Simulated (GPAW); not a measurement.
Consider wurtzite (GaN)1-x(InN)x, x = 0.25.

```cif
data_structure
_symmetry_space_group_name_H-M 'P 1'
_symmetry_Int_Tables_number 1
_cell_length_a 6.5560
_cell_length_b 5.6777
_cell_length_c 5.3145
_cell_angle_alpha 90.000
_cell_angle_beta 90.000
_cell_angle_gamma 90.000
_cell_volume 197.82
loop_
_atom_site_label
_atom_site_type_symbol
_atom_site_fract_x
_atom_site_fract_y
_atom_site_fract_z
_atom_site_occupancy
Ga1 Ga 0.00486 0.99591 0.99974 1
N2 N 0.00231 0.33409 0.09904 1
In3 In 0.00685 0.33291 0.50193 1
N4 N 0.01467 0.98469 0.63435 1
Ga5 Ga 0.25503 0.50509 0.00142 1
N6 N 0.25244 0.83364 0.13004 1
Ga7 Ga 0.25575 0.83428 0.50260 1
N8 N 0.26618 0.51473 0.63287 1
Ga9 Ga 0.49558 0.00528 0.00143 1
N10 N 0.49829 0.33378 0.13010 1
Ga11 Ga 0.49516 0.33433 0.50258 1
N12 N 0.48453 0.01480 0.63292 1
Ga13 Ga 0.74583 0.49594 0.99972 1
N14 N 0.74818 0.83416 0.09915 1
In15 In 0.74398 0.83300 0.50185 1
N16 N 0.73626 0.48475 0.63435 1
```

Absorber: atom 2, with 3 Ga at 1.99 Å and 1 In at 2.14 Å (distorted tetrahedral). Method: GPAW, LDA, excited-electron core hole (neutral cell), 16-atom cell with 5.3 Å between holes, 4×4×4 k points, dipole transitions, Gaussian full width 0.9 eV up to 4 eV, rising linearly to 3.5 eV at 25 eV.

Q: What does the N K edge look like?

Main maxima up to 24 eV above the zero (height): 5.3 eV (3.21) and 22.3 eV (1.04). A K edge sees empty p states on the absorber. The total-energy difference is 402.33 eV. One term is added: -7.76 eV, since the hole is spin-paired here and a spin-polarised one costs that much less in the free atom (computed apart). The photon energy is then 394.57 eV. The functional leaves an error in such absolute values: in the free atom LDA prices this hole 3.5 eV below PBE (computed apart), and PBE is itself good to a few eV.

The N K spectrum (energy from the bottom of the conduction band, which holds the excited electron; intensity scaled to a mean of 1 over the first 20 eV):

```
E (eV)  isotropic  ε ∥ x  ε ∥ y  ε ∥ z
  -2.0       0.00   0.00   0.00   0.00
  -1.5       0.00   0.00   0.00   0.00
  -1.0       0.00   0.00   0.00   0.00
  -0.5       0.00   0.00   0.00   0.00
   0.0       0.00   0.00   0.00   0.00
   0.5       0.02   0.04   0.02   0.01
   1.0       0.08   0.10   0.09   0.06
   1.5       0.21   0.21   0.18   0.23
   2.0       0.47   0.44   0.32   0.63
   2.5       1.00   0.93   0.81   1.26
   3.0       1.66   1.57   1.51   1.90
   3.5       2.08   2.01   1.90   2.34
   4.0       2.39   2.18   2.45   2.55
   4.5       2.72   2.71   3.25   2.19
   5.0       3.11   3.39   4.06   1.89
   5.5       3.12   3.70   3.69   1.97
   6.0       2.41   2.98   2.36   1.89
   6.5       1.73   2.05   1.47   1.67
   7.0       1.35   1.45   1.14   1.47
   7.5       1.18   1.04   0.96   1.55
   8.0       1.18   0.88   0.92   1.75
   8.5       1.11   0.84   0.94   1.56
   9.0       0.97   0.85   0.95   1.11
   9.5       0.88   0.90   1.00   0.76
  10.0       0.86   0.97   1.06   0.55
  10.5       0.85   1.04   1.10   0.43
  11.0       0.85   1.07   1.08   0.39
  11.5       0.80   1.02   0.97   0.41
  12.0       0.69   0.84   0.78   0.46
  12.5       0.57   0.62   0.58   0.52
  13.0       0.47   0.44   0.43   0.54
  13.5       0.40   0.33   0.34   0.53
  14.0       0.36   0.28   0.29   0.51
  14.5       0.35   0.27   0.28   0.50
  15.0       0.36   0.29   0.29   0.51
  15.5       0.40   0.33   0.33   0.52
  16.0       0.44   0.39   0.39   0.53
  16.5       0.48   0.43   0.45   0.55
  17.0       0.52   0.48   0.50   0.57
  17.5       0.56   0.54   0.55   0.60
  18.0       0.62   0.62   0.62   0.63
  18.5       0.68   0.71   0.68   0.65
  19.0       0.74   0.80   0.75   0.66
  19.5       0.78   0.89   0.84   0.63
  20.0       0.83   0.96   0.94   0.59
  20.5       0.89   1.04   1.05   0.56
  21.0       0.95   1.12   1.17   0.56
  21.5       1.00   1.17   1.25   0.59
  22.0       1.04   1.19   1.27   0.65
  22.5       1.04   1.16   1.24   0.72
  23.0       1.01   1.09   1.14   0.79
  23.5       0.95   1.00   1.02   0.84
  24.0       0.89   0.91   0.90   0.86
  24.5       0.83   0.83   0.79   0.87
  25.0       0.78   0.78   0.71   0.86
  25.5       0.75   0.74   0.66   0.85
  26.0       0.74   0.72   0.64   0.85
  26.5       0.73   0.70   0.63   0.86
```

The holes are only 5.3 Å apart, so the shape is probably not converged with cell size; no larger cell was run here. The mesh is coarse (0.30 Å⁻¹ between points), so small maxima may be mesh ripples.

Run times and hardware (GPAW, LDA, InGa3N4, 16 atoms, cutoff 500 eV), all on 4 MPI ranks of Intel Xeon Platinum 8581C at 2.30GHz (Emerald Rapids), shared host:

| run | k-mesh | spectrum's k-mesh | empty bands | core hole | wall time |
| --- | --- | --- | --- | --- | --- |
| SCF | 3×4×4 | – | – | – | 28 s |
| core-level spectrum | 3×3×3 | 4×4×4 | 103 | XCH | 69 s |

[Banner, clock and machine lines of the logs are left out without a mark of their own.]

[Logs are printed without paths, hosts, clocks, repeated set-up lines and the standing remarks that a program may print on its own settings, such as how far it seeks lower states.]

[Hosts, paths, dates, database ids (printed as entryN), source tags and the programs' standing remarks are cut or masked in the printed files.]

[Lists of maxima count a maximum above −3 eV only where it reaches 4 % of the highest in the window and stands out from its surroundings by 2 % of it (1.5 % where it reaches 55 %); shoulders and weaker maxima are passed over, and of the rest the first, up to two pre-edge ones and the few strongest are named.]
